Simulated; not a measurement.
## SrHfO3 (model cell, started as cubic perovskite with Hf in the octahedra): following an unstable mode

Aim: this structure of SrHfO3 (model cell, started as cubic perovskite with Hf in the octahedra) is to be tested for unstable modes, and one is followed downhill.

Method: DFT LDA, scalar-relativistic, plane waves, PAW; PAW set soft_1.

Most raw output is cut from this account.

The structure was built from a prototype and need not be the compound's stable phase.

## Step 1: Set-up

Symmetry: Pm-3m, No. 221, cubic system. Conventional cell: a = 4.069 Å, b = 4.069 Å, c = 4.069 Å, α = 90.00°, β = 90.00°, γ = 90.00°. Sr has 12 O at 2.88 Å nearest. Nearest to Hf lie 6 O at 2.03 Å. Nearest to O lie 2 Hf at 2.03 Å and 4 Sr at 2.88 Å. Farther neighbours and most contacts between anions are not listed.

## Step 2: Phonons on a q mesh

The cell comes from relaxations at this level that are not shown. Stability and thermal properties need the whole zone. Linear response on a 4×4×4 q mesh gives force constants as far as a supercell of that size would, and the tensors from the zone-centre run are typed in so that the long-range dipole term is interpolated apart.

Input file input.yaml:

```yaml
crystal:
  lattice:
    - [4.0685590772, 0.0, 0.0]
    - [0.0, 4.0685590772, 0.0]
    - [0.0, 0.0, 4.0685590772]
  atoms:
    - { symbol: Sr, position: [0.0, 0.0, 0.0] }
    - { symbol: Hf, position: [0.5, 0.5, 0.5] }
    - { symbol: O, position: [0.5, 0.5, 0.0] }
    - { symbol: O, position: [0.5, 0.0, 0.5] }
    - { symbol: O, position: [0.0, 0.5, 0.5] }
kpoints:
  mp_grid: { grid: [8, 8, 8] }
hamiltonian:
  xc: lda
  pseudopotentials: { kind: paw, paw: { folder: soft_1 }, xc_functional: pbe }
scf:
  occupations: { method: fixed }
output:
  eigenvalues: true
phonons:
  method: dfpt
  qmesh: [4, 4, 4]
  temperatures: { t_max: 1000, t_step: 50 }
  qpath:
    path:
      - [[0.0, 0.0, 0.0], [0.0, 0.5, 0.0], [0.5, 0.5, 0.0], [0.0, 0.0, 0.0], [0.5, 0.5, 0.5], [0.0, 0.5, 0.0]]
      - [[0.5, 0.5, 0.5], [0.5, 0.5, 0.0]]
    npoints: 10
  non_analytic_term:
    high_frequency_dielectric_tensor: [[4.4835, 0.0, 0.0], [0.0, 4.4835, 0.0], [0.0, 0.0, 4.4835]]
    born_effective_charges:
      - { species: Sr, tensor: [[2.5858, 0.0, 0.0], [0.0, 2.5858, 0.0], [0.0, 0.0, 2.5858]] }
      - { species: Hf, tensor: [[5.8021, 0.0, 0.0], [0.0, 5.8021, 0.0], [0.0, 0.0, 5.8021]] }
      - { species: O, tensor: [[-1.8735, 0.0, 0.0], [0.0, -1.8735, 0.0], [0.0, 0.0, -4.641]] }
      - { species: O, tensor: [[-1.8735, 0.0, 0.0], [0.0, -4.641, 0.0], [0.0, 0.0, -1.8735]] }
      - { species: O, tensor: [[-4.641, 0.0, 0.0], [0.0, -1.8735, 0.0], [0.0, 0.0, -1.8735]] }
    source: "zone-centre run at this cell"
```

Launch:

```bash
> dft run input.yaml --threads 8 --pin off --max-ram 16384MiB --backend cpu --events-out ev --progress --plain --runs-dir out
```

Run time: 8.7 min. Hardware: 8 threads of Arm Neoverse V2, shared host; peak memory 2.8 GiB; 67 min of CPU time.

This step gave:

```yaml
gap_on_the_k_mesh: 3.701 eV
volume_per_atom: 13.47 Å³
sum_rule_residual_before_enforcement: 6.20e-5 eV/Å²
lowest_frequency_on_the_path: -186.9 cm⁻¹
point_group: m-3m
highest_frequency_on_the_path_or_at_a_solved_wavevector: 892.5 cm⁻¹
highest_optical_mode_at_the_zone_centre_no_lo_to_term: 612.5 cm⁻¹
lowest_optical_zone_centre_mode: -68.48 cm⁻¹
lowest_mode_on_the_q_mesh_acoustic_modes_at_gamma_apart: -186.9 cm⁻¹
```

Frequencies (cm⁻¹) solved at each irreducible wavevector; negative means imaginary. Frequencies by wavevector, by row:

```
q in reciprocal lattice units  star  mode 1  mode 2  mode 3  mode 4  mode 13  mode 14  mode 15
                        0 0 0     1   -68.5   -68.5   -68.5       0    612.5    612.5    612.5
                     0 0 0.25     6   -27.2   -27.2    47.7    47.7      609      609    803.3
                     0 0 -0.5     3      47      47    60.4    60.4    605.3    605.3    824.9
                  0 0.25 0.25    12   -77.5    -7.3    37.7    84.3    605.6    652.1    824.3
                  0 0.25 -0.5    12  -101.7    37.6    55.4    57.4      602    659.5    844.6
                  0 -0.5 -0.5     3  -174.1   -33.6   -33.6      66    598.4    679.3      865
               0.25 0.25 0.25     8   -93.6     -57     -57    64.1      648      648    842.9
               0.25 0.25 -0.5    12  -123.7   -82.1   -53.3    59.3    643.9    661.4    861.2
               0.25 -0.5 -0.5     6  -180.5  -108.2  -108.2    68.8    646.8    674.5    878.4
               -0.5 -0.5 -0.5     1  -186.9  -186.9  -186.9    70.1    669.6    669.6    892.5
```

Interpolated from a 4×4×4 q mesh, with the LO-TO term (at Γ the limit along the path; where Γ stands inside the path, tables give the limit on arrival). Phonon branches along the path, in cm⁻¹:

```
    point  branch 1  branch 2  branch 3  branch 4  branch 12  branch 13  branch 14  branch 15
        Γ       -68       -68         0         0        348        612        612        776
  halfway       -27       -27        48        48        361        609        609        803
        X        47        47        60        60        373        605        605        825
  halfway      -102        38        55        57        382        602        660        845
        M      -174       -34       -34        66        390        598        679        865
  halfway       -78        -7        38        84        372        606        652        824
        Γ       -68       -68         0         0        348        612        612        776
  halfway       -94       -57       -57        64        373        648        648        843
        R      -187      -187      -187        70        368        670        670        892
  halfway      -124       -82       -53        59        378        644        661        861
        X        47        47        60        60        373        605        605        825
jump to R      -187      -187      -187        70        368        670        670        892
  halfway      -180      -108      -108        69        380        647        674        878
        M      -174       -34       -34        66        390        598        679        865
```

Symmetry leaves 10 wavevectors to solve. The lowest mode among them, the acoustic zeros apart, lies at q = (-0.5, -0.5, -0.5) and is imaginary, 186.9i cm⁻¹, so the energy falls along it.

## Step 3: The mode frozen in, largest atomic shift 0 Å

The mode followed lies at q = (-0.5, -0.5, -0.5) with frequency 186.9i cm⁻¹ and is 3-fold degenerate, the softest among the wavevectors solved. At small amplitude the distorted cell has space group no. 140 by a symmetry search on the positions. The undistorted cell that holds it gives the zero of energy on the same k mesh.

System of this step: SrHfO3 (model cell, started as cubic perovskite with Hf in the octahedra). The structure is cubic, space group Pm-3m (No. 221). Conventional cell: a = 4.069 Å, b = 4.069 Å, c = 4.069 Å, α = 90.00°, β = 90.00°, γ = 90.00°. Nearest to Sr lie 12 O at 2.88 Å. Nearest to Hf lie 6 O at 2.03 Å. Nearest to O lie 2 Hf at 2.03 Å and 4 Sr at 2.88 Å. Farther neighbours and most contacts between anions are not listed.

Input file input.yaml:

```yaml
crystal:
  lattice:
    - [4.0685590772, 4.0685590772, 0.0]
    - [4.0685590772, 0.0, 4.0685590772]
    - [4.0685590772, 0.0, -4.0685590772]
  atoms:
    - { symbol: Sr, position: [0.0, 0.0, 0.0] }
    - { symbol: Sr, position: [0.0, 0.5, 0.5] }
    - { symbol: Hf, position: [0.5, 0.25, 0.75] }
    - { symbol: Hf, position: [0.5, 0.75, 0.25] }
    - { symbol: O, position: [0.5, 0.0, 0.0] }
    - { symbol: O, position: [0.5, 0.5, 0.5] }
    - { symbol: O, position: [0.0, 0.5, 0.0] }
    - { symbol: O, position: [0.0, 0.0, 0.5] }
    - { symbol: O, position: [0.5, 0.0, 0.5] }
    - { symbol: O, position: [0.5, 0.5, 0.0] }
kpoints:
  mp_grid: { grid: [6, 6, 6] }
hamiltonian:
  xc: lda
  pseudopotentials: { kind: paw, paw: { folder: soft_1 }, xc_functional: pbe }
scf:
  occupations: { method: gaussian, width: 0.02 }
output:
  forces: true
  stress: true
  eigenvalues: true
```

It took 1.6 s on 8 threads; peak memory 0.69 GiB; 11 s of CPU time.

Numbers from this step:

* pressure: -0.001764 GPa
* energy from the undistorted cell: 0 meV/atom

At this level the gap is 3.70 eV on the k-mesh of the self-consistent run, which can miss the band edges.

## Step 4: The mode frozen in, largest atomic shift 0.45 Å

The atoms are moved along the unstable eigenvector, the largest shift by 0.45 Å, with the cell fixed.

input.yaml, the sections that differ from step 3:

```yaml
crystal:
  lattice:
    - [4.0685590772, 4.0685590772, 0.0]
    - [4.0685590772, 0.0, 4.0685590772]
    - [4.0685590772, 0.0, -4.0685590772]
  atoms:
    - { symbol: Sr, position: [0.0, 0.0, 0.0] }
    - { symbol: Sr, position: [0.0, 0.5, 0.5] }
    - { symbol: Hf, position: [0.5, 0.25, 0.75] }
    - { symbol: Hf, position: [0.5, 0.75, 0.25] }
    - { symbol: O, position: [0.5, -0.0553021342, -0.0553021342] }
    - { symbol: O, position: [0.5, 0.5553021342, 0.5553021342] }
    - { symbol: O, position: [0.0, 0.5, 0.0] }
    - { symbol: O, position: [0.0, 0.0, 0.5] }
    - { symbol: O, position: [0.5, 0.0553021342, 0.4446978658] }
    - { symbol: O, position: [0.5, 0.4446978658, 0.0553021342] }
# kpoints, hamiltonian, scf, output: as in step 3
```

Wall time 3.1 s (8 threads); peak memory 0.76 GiB.

This step gave:

```yaml
pressure: -3.763 GPa
gap_on_the_k_mesh: 4.061 eV
energy_from_the_undistorted_cell: -37.23 meV/atom
```

The energy, extrapolated to zero smearing, is -37.23 meV/atom against the undistorted cell.

The run ends at a pressure of -3.76 GPa, with forces up to 0.043 eV/Å.

## Step 5: Energy along the mode, all amplitudes (two of the runs are shown above)

An imaginary frequency means negative curvature, so the energy should fall and then rise again as anharmonic terms take over.

Numbers from this step:

| Item | Value |
| --- | --- |
| depth at the lowest point sampled | 37.23 meV/atom |
| largest atomic shift at that point | 0.45 Å |

Table of energy from the parent by largest atomic shift:

```
largest atomic shift (Å)  energy from the parent (meV/atom)
                   0.000                                  0
                   0.040                             -0.654
                   0.080                              -2.58
                   0.140                              -7.57
                   0.220                              -17.0
                   0.320                              -29.6
                   0.450                              -37.2
                   0.600                              -13.0
```

Displacement at unit largest shift by atom:

```
atom  x (Å)  y (Å)  z (Å)  size
 Sr1   0.00   0.00   0.00  0.00
 Sr2   0.00   0.00   0.00  0.00
 Hf3   0.00   0.00   0.00  0.00
 Hf4   0.00   0.00   0.00  0.00
  O5  -1.00   0.00   0.00  1.00
  O6   1.00   0.00   0.00  1.00
  O7   0.00   0.00   0.00  0.00
  O8   0.00   0.00   0.00  0.00
  O9   0.00   0.00   1.00  1.00
 O10   0.00   0.00  -1.00  1.00
```

The lowest of the steps tried is at 0.45 Å, 37.2 meV/atom below the parent; the bottom of the well need not coincide with a step.

## Step 6: Relaxation from the frozen mode

Starting from the lowest point found, all atoms and the cell are let go, so that strain and other modes of the same symmetry can join in.

Edit input.yaml of step 4 so:

```diff
@@ -22,3 +22,3 @@
 scf:
-  occupations: { method: gaussian, width: 0.02 }
+  occupations: { method: fixed }
 output:
@@ -27 +27,6 @@
   eigenvalues: true
+relax:
+  adjacent_minimum: "off"
+  f_tol: 0.002
+  max_steps: 120
+  cell: { stress_tol: 0.03 }
```

Wall time 21 s (8 threads); peak memory 0.79 GiB.

The steps of the relaxation:

```
step  energy less that of the first step (eV)  largest force component (eV/Å)  pressure (GPa)  volume (Å³)
   1                                   0.0000                          0.0426           -3.76       134.70
   2                                  -0.0865                          0.0144            2.03       129.95
   3                                  -0.0919                          0.0051            0.09       131.22
   4                                  -0.0920                          0.0024            0.00       131.26
   5                                  -0.0920                          0.0006            0.00       131.26
  6*                                  -0.0839                          0.0010           -0.12       131.26
   7                                  -0.0843                          0.0004            0.00       131.17
  8*                                  -0.0838                          0.0004            0.00       131.17
```

Relaxation steps marked * repeat the geometry before them on a plane-wave basis chosen anew for their cell, so energy and pressure can jump there.

Forces are held to the 16 operations that the run works with; a distortion that breaks them can't arise in this run.

```
conventional cell, symmetrised  before  after  change
                         a (Å)   5.754  5.654  -1.7 %
                         b (Å)   5.754  5.654  -1.7 %
                         c (Å)   8.137  8.207  +0.9 %
              volume (Å³/atom)   13.47  13.12  -2.6 %
```

The atoms that moved most (Å, as changes of fractional coordinates times the final cell):

```
atom      dx     dy      dz  length
  O9   0.000  0.000   0.035   0.035
 O10   0.000  0.000  -0.035   0.035
  O5  -0.035  0.000   0.000   0.035
  O6   0.035  0.000   0.000   0.035
```

This step gave:

```
pressure          : -0.003761 GPa
gap on the k-mesh : 4.057 eV
volume per atom   : 13.12 Å³
```

The distorted start has space group I4/mcm; the relaxation ends in I4/mcm.

## Step 7: The new phase in its own primitive cell

The relaxed structure is symmetrised, reduced to its primitive cell and relaxed tightly, as its phonons need.

input.yaml, the sections that differ from step 6:

```yaml
crystal:
  lattice:
    - [-2.8268345258, 2.8268345258, 4.1035414716]
    - [2.8268345258, -2.8268345258, 4.1035414716]
    - [2.8268345258, 2.8268345258, -4.1035414716]
  atoms:
    - { symbol: Sr, position: [0.75, 0.25, 0.5] }
    - { symbol: Sr, position: [0.25, 0.75, 0.5] }
    - { symbol: Hf, position: [0.0, 0.0, 0.0] }
    - { symbol: Hf, position: [0.5, 0.5, 0.0] }
    - { symbol: O, position: [0.8097151075, 0.3097151075, 0.119430215] }
    - { symbol: O, position: [0.1902848925, 0.6902848925, 0.880569785] }
    - { symbol: O, position: [0.75, 0.75, 0.0] }
    - { symbol: O, position: [0.25, 0.25, 0.0] }
    - { symbol: O, position: [0.3097151075, 0.1902848925, 0.5] }
    - { symbol: O, position: [0.6902848925, 0.8097151075, 0.5] }
relax:
  adjacent_minimum: "off"
  f_tol: 0.001
  max_steps: 60
  cell: { stress_tol: 0.01 }
# kpoints, hamiltonian, scf, output: as in step 6
```

Run time: 6.2 s. Hardware: 8 threads; peak memory 0.76 GiB; 46 s of CPU time.

Little changed from the start: no atom moved by 0.005 Å and no cell edge by 0.1 %.

Numbers from this step:

```
pressure           : -0.003766 GPa
direct gap on mesh : 4.057 eV
```

The largest force component left is 0.27 meV/Å and the pressure is -0.004 GPa, within the tolerances set. The cell now holds 13.12 Å³/atom.

(Continued in part 2 of 2.)

[Logs are printed without paths, hosts, clocks, repeated set-up lines and the standing remarks that a program may print on its own settings, such as how far it seeks lower states.]

[Hosts, paths, dates, database ids (printed as entryN), source tags and the programs' standing remarks are cut or masked in the printed files.]
